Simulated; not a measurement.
# Y2N monolayer: heat capacity C_V against temperature, fitted and tested on a withheld row

System: Y2N monolayer, 1 N and 2 Y in the cell. Cell as run: a = 3.368, b = 3.368, c = 28.600 Å, angles 90.0, 90.0, 120.0°, 3 atoms. From the study “Lattice dynamics of Y2N monolayer”.

Method: DFT LDA, scalar-relativistic, plane waves, PAW. Settings shared by all rows: cutoff 420 eV, 18×18×1 k-mesh, 6×6×1 q-mesh, Methfessel-Paxton occupations, smearing width 0.15 eV. Values taken over the cell's volume include its vacuum. The program's warnings: eigensolver not converged and symmetry narrowed by fft grid. The phonon runs are without spin polarisation, although the cell has an odd electron count. In a sheet or slab the interpolated bending branch near Γ is rough, since the rotational sum rule isn't imposed. A phonon run warned that its eigensolver left some bands unconverged in a pass. The starting cell was built on a prototype and not taken from a measurement. These are harmonic frequencies at zero temperature: anharmonic shifts, linewidths and thermal expansion are left out.

Harmonic thermodynamic functions per atom, from the density of states. Interpolated from a 6×6×1 q mesh.

Results; the value marked ? is withheld:

| temperature (K) | heat capacity C_V (J/mol-atom/K) |
| --- | --- |
| 0 | 0.00 |
| 100 | 12.30 |
| 200 | 19.21 |
| 300 | 21.93 |
| 400 | 23.13 |
| 500 | 23.74 |
| 600 | 24.09 |
| 700 | ? |
| 800 | 24.45 |
| 900 | 24.55 |
| 1000 | 24.62 |

Q: Fit the rows given and predict the heat capacity C_V at temperature = 700 K.

**Law.** At high temperature the harmonic heat capacity approaches 3R as C_V = 3R (1 − Θ²/20T² + b/T⁴), a parabola in 1/T², with Θ the second-moment Debye temperature. Only rows above 0.85 × 3R are used. In symbols, C_V = c0 + c1 w + c2 w², w = 10⁴/T², with heat capacity C_V in J/mol-atom/K.

**Fit.** Least squares on 7 rows gives c0 = 24.9274, c1 = -31.1386 and c2 = 37.4875.

| temperature (K) | w | computed | fit | computed − fit |
| --- | --- | --- | --- | --- |
| 300 | 0.11111 | 21.93 | 21.930 | 0.000 |
| 400 | 0.0625 | 23.13 | 23.128 | 0.002 |
| 500 | 0.04 | 23.74 | 23.742 | -0.002 |
| 600 | 0.027778 | 24.09 | 24.091 | -0.001 |
| 800 | 0.015625 | 24.45 | 24.450 | 0.000 |
| 900 | 0.012346 | 24.55 | 24.549 | 0.001 |
| 1000 | 0.01 | 24.62 | 24.620 | 0.000 |

The intercept, 24.93, stands against 3R = 24.94 J/(mol K). From the linear term, Θ = √(−20 × 10⁴ c1 / c0) = 500 K.

**Prediction.** At temperature = 700 K, w = 0.020408, so the law predicts 24.308 J/mol-atom/K. The computed value is 24.30 J/mol-atom/K, 0.008 below the prediction (under 0.1 % of it). The row lies between fitted rows, so this is an interpolation. The miss is 5.6 times the rms residual of the fit, 0.001.

Measured cost: 12 min on 8 threads of Arm Neoverse V2, shared host (DFPT phonons, LDA, Y2N, 3 atoms, k-mesh 18×18×1, cutoff 420 eV, q-mesh 6×6×1).

[Hosts, paths, dates, database ids (printed as entryN), source tags and the programs' standing remarks are cut or masked in the printed files.]
